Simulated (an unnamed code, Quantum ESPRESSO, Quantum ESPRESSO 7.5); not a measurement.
## Li(110), 5 layers, one monolayer of Al on hollow sites: vacuum level and surface dipole

Wanted: work functions and the surface dipole of Li(110), 5 layers, one monolayer of Al on hollow sites at several levels, with their cost.

Method: plane-wave DFT, PBE, GBRV ultrasoft pseudopotentials (geometry and cross-check by the unnamed code with PAW datasets; geometry under PBE), in Quantum ESPRESSO 7.5.

**1. The starting structure**

The cell holds 6 atoms: 5 Li and 1 Al. Cell: a = 3.022 Å, b = 3.022 Å, c = 28.871 Å, α = 90.0°, β = 90.0°, γ = 70.5°. It derives from Li. Vacuum lies along c.

Coordinates:

```cif
data_structure
_symmetry_space_group_name_H-M 'P 1'
_symmetry_Int_Tables_number 1
_cell_length_a 3.0224
_cell_length_b 3.0224
_cell_length_c 28.8712
_cell_angle_alpha 90.000
_cell_angle_beta 90.000
_cell_angle_gamma 70.529
_cell_volume 248.66
loop_
_atom_site_label
_atom_site_type_symbol
_atom_site_fract_x
_atom_site_fract_y
_atom_site_fract_z
_atom_site_occupancy
Li1 Li 0.00000 0.00000 0.28748 1
Li2 Li 0.50000 0.50000 0.37296 1
Li3 Li 0.00000 0.00000 0.45844 1
Li4 Li 0.50000 0.50000 0.54391 1
Li5 Li 0.00000 0.00000 0.62939 1
Al6 Al 0.34000 0.34000 0.69311 1
```

**2. Geometry from the unnamed code**

The geometry comes first, from a plane-wave PAW code, so that the later runs on this slab share one structure.

input.yaml

```yaml
crystal:
  lattice:
    - [2.4678026663, -1.745, 0.0]
    - [2.4678026663, 1.745, 0.0]
    - [0.0, 0.0, 28.8712106654]
  atoms:
    - { symbol: Li, position: [0.0, 0.0, 0.2874836146] }
    - { symbol: Li, position: [0.5, 0.5, 0.3729598593] }
    - { symbol: Li, position: [0.0, 0.0, 0.4584361039] }
    - { symbol: Li, position: [0.5, 0.5, 0.5439123486] }
    - { symbol: Li, position: [0.0, 0.0, 0.6293885932] }
    - { symbol: Al, position: [0.34, 0.34, 0.6931054125] }
kpoints:
  mp_grid: { grid: [8, 8, 1] }
hamiltonian:
  xc: pbe
scf:
  occupations: { method: fermi_dirac, width: 0.1 }
  convergence: { dr2_threshold: 1.0e-08 }
efield:
  axis: 3
  dipole_correction: true
  ramp_position: 0.97
  ramp_width: 0.04
relax:
  f_tol: 0.01
  constraints: [{ sites: [0, 1, 2] }]
output:
  write_potential: true
  write_density: true
  volumetric_format: npy
```

Run with:

```sh
$ dft run input.yaml --threads 2 --pin off --max-ram 4096MiB --backend cpu --events-out ev --progress --plain --runs-dir out
```

Numbers of over 12 decimals in the logs are rounded to 6 here.

Log:

```text
Engine: dft, aarch64-unknown-linux-gnu
Pseudopotentials: kind: paw
Pseudopotential: Li, paw, valence charge 3, recommended cutoff 420 eV (normal), Li.paw
Pseudopotential: Al, paw, valence charge 3, recommended cutoff 420 eV (normal), Al.paw
Functional definition: PBE
  parameter kappa = 0.804
  parameter beta = 0.066725
  exchange = pbe_x(kappa = kappa, mu = beta*pi^2/3)
  correlation = pbe_c(beta = beta)
Crystal: 6 atoms, lattice volume = 248.657 Å³
Basis set: ecut = 420 eV, 4797 PW (Γ), exchange–correlation on 48×48×400 points (8 copies of the dense FFT grid, shifted against one another)
Bands: 15, of which v1, the nominal top of the filled ones, is band 9 counted from 1 (8 counted from 0)
Symmetry: 2 space group operations
Space group: Cm (ITA 8), of the structure as read, at distance tolerance 6.3e-5 Å
k-points: 21 of 64 (time reversal used)
Non-local potential: Li, projectors of the file, l = 0: 3, l = 1: 2, l = 2: 1
Non-local potential: Al, projectors of the file, l = 0: 2, l = 1: 2, l = 2: 1
PAW form: soft (Blöchl's): semilocal exchange-correlation on the pseudo side does not see the compensation charge
PAW one-centre angular grid: Li, 110 points (default); XC on 64 Gauss nodes
PAW one-centre angular grid: Al, 110 points (default); XC on 64 Gauss nodes
Initial density: superposition of atomic densities (neutral atoms: chi_scale 0, normalization atom), corrected by the library's trained network
Initial wavefunctions: pseudopotential atomic-orbital guess
Functional: x = pbe(κ = 0.804, μ = 0.219515), c = pbe(β = 0.066725)
SCF iter   1: F=—  HF=-1559.983078 eV  |F-HF|=—  |Δ(HF+E_count)|=         —  Δρ=1.14e-3  dr2=2.66e-2  ethr=1.77e-3  p=-0.050 e·Å  D=-3.67e-2 V/Å  ΔV_dip=1.06 eV  dr2_dipole=4.63e-3  V_vac-E_F(+/−)=4.28/3.22 eV  ⟨swp⟩=8.5  Hψ=2329  notcnv=0
efield: sawtooth ramp at fractional position 0.9700 (set: `efield.ramp_position`, or a place that a band, a saddle search or an elastic batch's reference lends), width 0.0400; the density the first Hamiltonian is built on has a dipole p = -0.050 e·Å; the dipole correction subtracts the counter field D = -3.67e-2 V/Å, which shifts the + side's vacuum level by +1.06 eV against the − side's; the planar-averaged density in the ramp window peaks in size at 1.6e-5 e/Å³
preconditioner: auto → LDOS  [metal: Δε(μ)=0.017 eV  Ē_g=4.359 eV  σ=0.100 eV  W_gap=0.04  n_scr=16 (ndim 8)  ℏωp=6.7 eV  f_vac=0.431  D(μ)=2.72/eV (n_scr^D=12)  β→1.0]
SCF iter   2: F=—  HF=-1559.980982 eV  |F-HF|=—  |Δ(HF+E_count)|=   2.10e-3  Δρ=5.97e-4  dr2=2.13e-3  ethr=1.48e-4  p=-0.047 e·Å  D=-3.41e-2 V/Å  ΔV_dip=0.99 eV  dr2_dipole=2.04e-5  V_vac-E_F(+/−)=4.25/3.27 eV  ⟨swp⟩=1.8  Hψ=518  notcnv=0
SCF iter   3: F=—  HF=-1559.981248 eV  |F-HF|=—  |Δ(HF+E_count)|=   2.67e-4  Δρ=1.40e-4  dr2=2.80e-4  ethr=1.18e-5  p=-0.047 e·Å  D=-3.44e-2 V/Å  ΔV_dip=0.99 eV  dr2_dipole=1.28e-5  V_vac-E_F(+/−)=4.27/3.28 eV  ⟨swp⟩=2.0  Hψ=423  notcnv=0
SCF iter   4: F=—  HF=-1559.981234 eV  |F-HF|=—  |Δ(HF+E_count)|=   1.42e-5  Δρ=3.85e-5  dr2=1.32e-5  ethr=1.56e-6  p=-0.046 e·Å  D=-3.38e-2 V/Å  ΔV_dip=0.97 eV  dr2_dipole=9.67e-7  V_vac-E_F(+/−)=4.26/3.28 eV  ⟨swp⟩=1.6  Hψ=336  notcnv=0
SCF iter   5: F=—  HF=-1559.981259 eV  |F-HF|=—  |Δ(HF+E_count)|=   2.47e-5  Δρ=6.78e-6  dr2=4.96e-7  ethr=7.31e-8  p=-0.046 e·Å  D=-3.34e-2 V/Å  ΔV_dip=0.97 eV  dr2_dipole=1.91e-7  V_vac-E_F(+/−)=4.25/3.29 eV  ⟨swp⟩=2.0  Hψ=404  notcnv=0
SCF iter   6: F=—  HF=-1559.981244 eV  |F-HF|=—  |Δ(HF+E_count)|=   1.52e-5  Δρ=2.00e-6  dr2=6.91e-8  ethr=2.76e-9  p=-0.046 e·Å  D=-3.33e-2 V/Å  ΔV_dip=0.96 eV  dr2_dipole=1.21e-8  V_vac-E_F(+/−)=4.25/3.29 eV  ⟨swp⟩=1.9  Hψ=357  notcnv=0
SCF iter   7: F=-1559.981244 eV  HF=-1559.981244 eV  |F-HF|=1.01e-9  |Δ(HF+E_count)|=   2.91e-8  Δρ=4.73e-7  dr2=3.86e-9  ethr=5.56e-11  p=-0.046 e·Å  D=-3.33e-2 V/Å  ΔV_dip=0.96 eV  dr2_dipole=6.08e-10  V_vac-E_F(+/−)=4.25/3.29 eV  ⟨swp⟩=8.0  Hψ=1540  notcnv=0
SCF 1 converged in 7 iterations: F = -1559.981244 eV  dr2 = 3.86e-9
  greatest PAW one-centre occupation: 1.000 electrons in one spin orbital (limit 2), on the Li atom at site 4 (counted from 0), in its partial waves of l = 0
relax step   1: F+E_penalty+E_count = -1559.98124375 eV  Δ(F+E_penalty+E_count) = +0.000e0 eV  max|allowed force component| = 7.027e-1 eV/Å  Δτ_max = 0.0000 Å  (7 SCF iters, accepted)
Initial density: handed on by an earlier stage of this run
Initial wavefunctions: those handed on with the density
SCF iter   1: F=—  HF=-1560.129225 eV  |F-HF|=—  |Δ(HF+E_count)|=         —  Δρ=3.49e-3  dr2=6.69e-1  ethr=3.10e-3  p=-0.046 e·Å  D=-3.33e-2 V/Å  ΔV_dip=0.96 eV  dr2_dipole=1.55e-1  V_vac-E_F(+/−)=4.24/3.28 eV  ⟨swp⟩=3.7  Hψ=1244  notcnv=0
efield: sawtooth ramp at fractional position 0.9700 (set: `efield.ramp_position`, or a place that a band, a saddle search or an elastic batch's reference lends), width 0.0400; the density the first Hamiltonian is built on has a dipole p = -0.046 e·Å; the dipole correction subtracts the counter field D = -3.33e-2 V/Å, which shifts the + side's vacuum level by +0.96 eV against the − side's; the planar-averaged density in the ramp window peaks in size at 1.0e-6 e/Å³
preconditioner: auto → LDOS  [metal: Δε(μ)=0.081 eV  Ē_g=4.249 eV  σ=0.100 eV  W_gap=0.19  n_scr=16 (ndim 8)  ℏωp=6.7 eV  f_vac=0.424  D(μ)=3.17/eV (n_scr^D=12)  β→1.0]
SCF iter   2: F=—  HF=-1560.088816 eV  |F-HF|=—  |Δ(HF+E_count)|=   4.04e-2  Δρ=1.89e-3  dr2=3.49e-2  ethr=3.10e-3  p=-0.052 e·Å  D=-3.79e-2 V/Å  ΔV_dip=1.09 eV  dr2_dipole=4.40e-5  V_vac-E_F(+/−)=4.37/3.28 eV  ⟨swp⟩=1.9  Hψ=524  notcnv=0
SCF iter   3: F=—  HF=-1560.088233 eV  |F-HF|=—  |Δ(HF+E_count)|=   5.83e-4  Δρ=3.40e-4  dr2=1.57e-3  ethr=1.94e-4  p=-0.048 e·Å  D=-3.47e-2 V/Å  ΔV_dip=1.00 eV  dr2_dipole=2.29e-4  V_vac-E_F(+/−)=4.28/3.28 eV  ⟨swp⟩=2.1  Hψ=443  notcnv=0
SCF iter   4: F=—  HF=-1560.088022 eV  |F-HF|=—  |Δ(HF+E_count)|=   2.11e-4  Δρ=1.16e-4  dr2=7.83e-5  ethr=8.70e-6  p=-0.049 e·Å  D=-3.54e-2 V/Å  ΔV_dip=1.02 eV  dr2_dipole=4.28e-6  V_vac-E_F(+/−)=4.30/3.28 eV  ⟨swp⟩=1.9  Hψ=382  notcnv=0
SCF iter   5: F=—  HF=-1560.088054 eV  |F-HF|=—  |Δ(HF+E_count)|=   3.24e-5  Δρ=2.11e-5  dr2=5.72e-6  ethr=4.35e-7  p=-0.049 e·Å  D=-3.55e-2 V/Å  ΔV_dip=1.03 eV  dr2_dipole=7.02e-7  V_vac-E_F(+/−)=4.31/3.28 eV  ⟨swp⟩=1.9  Hψ=368  notcnv=0
SCF iter   6: F=—  HF=-1560.088042 eV  |F-HF|=—  |Δ(HF+E_count)|=   1.26e-5  Δρ=3.64e-6  dr2=1.35e-7  ethr=3.18e-8  p=-0.049 e·Å  D=-3.56e-2 V/Å  ΔV_dip=1.03 eV  dr2_dipole=2.92e-8  V_vac-E_F(+/−)=4.31/3.28 eV  ⟨swp⟩=1.7  Hψ=348  notcnv=0
[...]
preconditioner: auto → LDOS  [metal: Δε(μ)=0.028 eV  Ē_g=4.297 eV  σ=0.100 eV  W_gap=0.07  n_scr=16 (ndim 8)  ℏωp=6.7 eV  f_vac=0.423  D(μ)=3.08/eV (n_scr^D=12)  β→1.0]
SCF iter   2: F=—  HF=-1560.102581 eV  |F-HF|=—  |Δ(HF+E_count)|=   3.74e-3  Δρ=4.89e-4  dr2=1.33e-3  ethr=3.21e-4  p=-0.050 e·Å  D=-3.64e-2 V/Å  ΔV_dip=1.05 eV  dr2_dipole=8.54e-7  V_vac-E_F(+/−)=4.33/3.28 eV  ⟨swp⟩=1.7  Hψ=337  notcnv=0
SCF iter   3: F=—  HF=-1560.102761 eV  |F-HF|=—  |Δ(HF+E_count)|=   1.80e-4  Δρ=1.26e-4  dr2=2.56e-4  ethr=7.37e-6  p=-0.049 e·Å  D=-3.58e-2 V/Å  ΔV_dip=1.03 eV  dr2_dipole=6.61e-6  V_vac-E_F(+/−)=4.31/3.27 eV  ⟨swp⟩=2.0  Hψ=420  notcnv=0
SCF iter   4: F=—  HF=-1560.102743 eV  |F-HF|=—  |Δ(HF+E_count)|=   1.86e-5  Δρ=3.60e-5  dr2=1.34e-5  ethr=1.42e-6  p=-0.050 e·Å  D=-3.61e-2 V/Å  ΔV_dip=1.04 eV  dr2_dipole=3.72e-7  V_vac-E_F(+/−)=4.31/3.27 eV  ⟨swp⟩=1.4  Hψ=329  notcnv=0
SCF iter   5: F=—  HF=-1560.102778 eV  |F-HF|=—  |Δ(HF+E_count)|=   3.58e-5  Δρ=5.76e-6  dr2=2.45e-7  ethr=7.42e-8  p=-0.050 e·Å  D=-3.62e-2 V/Å  ΔV_dip=1.04 eV  dr2_dipole=1.01e-8  V_vac-E_F(+/−)=4.32/3.27 eV  ⟨swp⟩=2.0  Hψ=353  notcnv=0
SCF iter   6: F=—  HF=-1560.102764 eV  |F-HF|=—  |Δ(HF+E_count)|=   1.49e-5  Δρ=1.27e-6  dr2=8.15e-9  ethr=5.56e-11  p=-0.050 e·Å  D=-3.62e-2 V/Å  ΔV_dip=1.05 eV  dr2_dipole=1.44e-9  V_vac-E_F(+/−)=4.32/3.27 eV  ⟨swp⟩=7.0  Hψ=1792  notcnv=0
SCF iter   7: F=-1560.102764 eV  HF=-1560.102764 eV  |F-HF|=7.16e-11  |Δ(HF+E_count)|=   8.24e-9  Δρ=1.80e-7  dr2=1.74e-10  ethr=4.53e-11  p=-0.050 e·Å  D=-3.62e-2 V/Å  ΔV_dip=1.05 eV  dr2_dipole=4.22e-11  V_vac-E_F(+/−)=4.32/3.27 eV  ⟨swp⟩=5.3  Hψ=1463  notcnv=0
SCF 3 converged in 7 iterations: F = -1560.102764 eV  dr2 = 1.74e-10
  greatest PAW one-centre occupation: 1.000 electrons in one spin orbital (limit 2), on the Li atom at site 0 (counted from 0), in its partial waves of l = 0
relax step   3: F+E_penalty+E_count = -1560.10276357 eV  Δ(F+E_penalty+E_count) = -1.472e-2 eV  max|allowed force component| = 2.125e-2 eV/Å  Δτ_max = 0.1198 Å  (7 SCF iters, accepted)
[...]
relax step   4: F+E_penalty+E_count = -1560.10434297 eV  Δ(F+E_penalty+E_count) = -1.579e-3 eV  max|allowed force component| = 1.829e-2 eV/Å  Δτ_max = 0.0823 Å  (7 SCF iters, accepted)
[...]
relax step   5: F+E_penalty+E_count = -1560.10460889 eV  Δ(F+E_penalty+E_count) = -2.659e-4 eV  max|allowed force component| = 2.584e-3 eV/Å  Δτ_max = 0.0228 Å  (6 SCF iters, accepted)
SCF iter   1: F=—  HF=-1560.104836 eV  |F-HF|=—  |Δ(HF+E_count)|=         —  Δρ=2.79e-4  dr2=3.33e-3  ethr=1.94e-4  p=-0.050 e·Å  D=-3.67e-2 V/Å  ΔV_dip=1.06 eV  dr2_dipole=1.39e-4  V_vac-E_F(+/−)=4.32/3.26 eV  ⟨swp⟩=2.5  Hψ=897  notcnv=0  defer=1
efield: sawtooth ramp at fractional position 0.9700 (set: `efield.ramp_position`, or a place that a band, a saddle search or an elastic batch's reference lends), width 0.0400; the density the first Hamiltonian is built on has a dipole p = -0.050 e·Å; the dipole correction subtracts the counter field D = -3.67e-2 V/Å, which shifts the + side's vacuum level by +1.06 eV against the − side's; the planar-averaged density in the ramp window peaks in size at 5.3e-7 e/Å³
preconditioner: auto → LDOS  [metal: Δε(μ)=0.018 eV  Ē_g=4.298 eV  σ=0.100 eV  W_gap=0.04  n_scr=16 (ndim 8)  ℏωp=6.7 eV  f_vac=0.420  D(μ)=3.06/eV (n_scr^D=12)  β→1.0]
SCF iter   2: F=—  HF=-1560.104692 eV  |F-HF|=—  |Δ(HF+E_count)|=   1.44e-4  Δρ=6.75e-5  dr2=1.24e-4  ethr=1.85e-5  p=-0.051 e·Å  D=-3.68e-2 V/Å  ΔV_dip=1.06 eV  dr2_dipole=1.46e-5  V_vac-E_F(+/−)=4.32/3.26 eV  ⟨swp⟩=1.0  Hψ=483  notcnv=0  defer=1
SCF iter   3: F=—  HF=-1560.104697 eV  |F-HF|=—  |Δ(HF+E_count)|=   5.21e-6  Δρ=1.44e-5  dr2=2.39e-6  ethr=6.90e-7  p=-0.051 e·Å  D=-3.68e-2 V/Å  ΔV_dip=1.06 eV  dr2_dipole=9.56e-9  V_vac-E_F(+/−)=4.32/3.26 eV  ⟨swp⟩=1.1  Hψ=316  notcnv=0  defer=1
SCF iter   4: F=—  HF=-1560.104679 eV  |F-HF|=—  |Δ(HF+E_count)|=   1.84e-5  Δρ=3.24e-6  dr2=4.60e-8  ethr=1.33e-8  p=-0.051 e·Å  D=-3.68e-2 V/Å  ΔV_dip=1.06 eV  dr2_dipole=9.23e-9  V_vac-E_F(+/−)=4.32/3.26 eV  ⟨swp⟩=2.0  Hψ=401  notcnv=0  defer=1
SCF iter   5: F=-1560.104679 eV  HF=-1560.104679 eV  |F-HF|=4.80e-9  |Δ(HF+E_count)|=   5.59e-8  Δρ=5.47e-7  dr2=6.33e-9  ethr=5.56e-11  p=-0.051 e·Å  D=-3.68e-2 V/Å  ΔV_dip=1.06 eV  dr2_dipole=2.94e-9  V_vac-E_F(+/−)=4.32/3.26 eV  ⟨swp⟩=8.3  Hψ=1589  notcnv=0
SCF 6 converged in 5 iterations: F = -1560.104679 eV  dr2 = 6.33e-9
relax step   6: F+E_penalty+E_count = -1560.10467876 eV  Δ(F+E_penalty+E_count) = -6.988e-5 eV  max|allowed force component| = 1.548e-3 eV/Å  Δτ_max = 0.0244 Å  (5 SCF iters, accepted)
NSCF: frozen V_eff on 21 k-points
the band table was solved once a step of the walk had ended and its energy, with any forces and stress, was formed, with the checks that follow a solve (2598 applications of the Hamiltonian). They found nothing against the state; the energy, forces and stress were not computed again (output.eigenvalues in the input reference)
SCF converged after 5 iterations
Free energy (F): -1560.104679 eV
Harris-Foulkes:  -1560.104679 eV  (|F-HF|=4.80e-9)
Internal energy: -1560.002031 eV  (E = F + TS)
E sigma→0 (E₀):  -1560.053355 eV
Entropy (-TS):   -0.102647 eV (-17.108 meV/atom)
Fermi energy:    -0.954245 eV
Dipole field:    D = -0.036715 V/Å  (p = -0.050453 e·Å, saw-weighted, corrected)
Work function:   Φ+ = 4.3184 eV   Φ− = 3.2584 eV
Levels:          The Fermi level and band energies are counted from a zero that moves with the ramp; work functions are not
--- Per-component energies (eV) ---
  E_band       = -500.132054
  E_kinetic    = 123.870037
  E_local      = -4831.307053  (includes V_loc(G=0)·N_el)
  E_nonlocal   = -155.690161
  E_hartree    = 2259.785726
  E_xc         = -87.326027
  E_vxc        = -90.081546  (∫ρ·V_xc dr)
  E_paw        = -572.113668  (= ΣΔE_a)
  E_vpaw       = -66.650144  (= ΣTr[D̂ρ^β])
  E_aug_tail   = 0.000056  (compensation charges beyond the density's cutoff)
  E_efield     = 0.000926  (sawtooth field / dipole correction)
  E_vefield    = 0.154710  (∫n·V_field dr)
  E_ewald      = 1702.778131
  E_smearing   = -0.102647  (= −TS)
  E_closure    = 0.000000  (closes the sum)
  Σ components = -1560.104679   (vs F -1560.104679, Δ=0.00e0)
--- Forces (eV/Å), atoms counted from 1 ---
  atom   1  Li    -0.00008134     0.00000000     0.09876834
  atom   2  Li     0.00019225     0.00000000    -0.05164162
  atom   3  Li    -0.00060458     0.00000000    -0.04699951
  atom   4  Li    -0.00099973     0.00000000    -0.00097674
  atom   5  Li     0.00154822     0.00000000     0.00133490
  atom   6  Al    -0.00005671     0.00000000    -0.00049175
  max |Σ_I F_I| component: 6.38e-6 eV/Å
--- Band table (eV; the first three rows and the last of 21) ---
  k-point 0: bands = [... 5 lower, -8.1701, -4.3479, -3.9371, -3.2870, -2.4893, -1.5632, -0.7962, 1.9362, ... 2 higher]
  k-point 1: bands = [... 5 lower, -7.8939, -4.1296, -3.7174, -3.0638, -2.2573, -1.3138, -0.5180, 2.1601, ... 2 higher]
  k-point 2: bands = [... 5 lower, -7.0707, -3.4751, -3.0641, -2.4096, -1.5869, -0.5973, 0.2991, 1.5211, ... 2 higher]
  k-point 20: bands = [... 5 lower, -2.5671, -2.1701, -0.5417, 0.0227, 0.9255, 1.9130, 2.1666, 2.3170, ... 2 higher]
--- Relaxed structure (6 steps of the walk, 6 accepted, 0 SCFs on fresh bases) ---
  F+E_penalty+E_count = -1560.10467876 eV   max|allowed force component| = 1.548e-3 eV/Å
  atoms:
    - { symbol: Li, position: [0.0, 0.0, 0.287484] }
    - { symbol: Li, position: [0.5, 0.5, 0.372960] }
    - { symbol: Li, position: [0.0, 0.0, 0.458436] }
    - { symbol: Li, position: [0.484533, 0.484533, 0.541644] }
    - { symbol: Li, position: [-0.025978, -0.025978, 0.626266] }
    - { symbol: Al, position: [0.391323, 0.391323, 0.701279] }
```

The job ended after 18 s (2 threads of Arm Neoverse V2, shared host; peak memory 0.43 GiB; 35 s of CPU time).

Relaxation path:

| step | energy less that of the first step (eV) | largest force component (eV/Å) |
| --- | --- | --- |
| 1 | 0.0000 | 0.7027 |
| 2 | -0.1068 | 0.1125 |
| 3 | -0.1215 | 0.0213 |
| 4 | -0.1231 | 0.0183 |
| 5 | -0.1234 | 0.0026 |
| 6 | -0.1234 | 0.0015 |

The atoms that moved most (Å):

| atom | dx | dy | dz | length |
| --- | --- | --- | --- | --- |
| Al6 | 0.253 | 0.000 | 0.236 | 0.346 |
| Li5 | -0.128 | 0.000 | -0.090 | 0.157 |
| Li4 | -0.076 | 0.000 | -0.066 | 0.101 |

The relaxed structure:

```xyz
6
Lattice="2.4678 -1.7450 0.0000 2.4678 1.7450 0.0000 0.0000 0.0000 28.8712" Properties=species:S:1:pos:R:3
Li    0.0000    0.0000    8.3000
Li    2.4678    0.0000   10.7678
Li    0.0000    0.0000   13.2356
Li    2.3915    0.0000   15.6379
Li   -0.1282    0.0000   18.0811
Al    1.9314    0.0000   20.2468
```

The relaxation lowers the energy by 21 meV an atom. Held were the atoms numbered 1, 2 and 3; the forces quoted are those on the free ones.

Read from the output:

| Quantity | Value |
| --- | --- |
| free energy | -1560.1047 eV |
| energy at zero smearing | -1560.0534 eV |
| smearing term TS | 0.1026 eV |
| Fermi energy | -0.9542 eV |
| symmetry operations | 2 |
| work function of the upper face | 4.318 eV |
| work function of the lower face | 3.258 eV |
| dipole along the normal | -0.05045 e·Å |

(Continued in part 2 of 6.)

[Logs are printed without paths, hosts, clocks, repeated set-up lines and the standing remarks that a program may print on its own settings, such as how far it seeks lower states.]

[Hosts, paths, dates, database ids (printed as entryN), source tags and the programs' standing remarks are cut or masked in the printed files.]

[Maps of the electrostatic potential energy from the unnamed code leave out the sawtooth potential of an applied field or a dipole correction, so their vacuum need not be flat; planar profiles and work functions include it.]
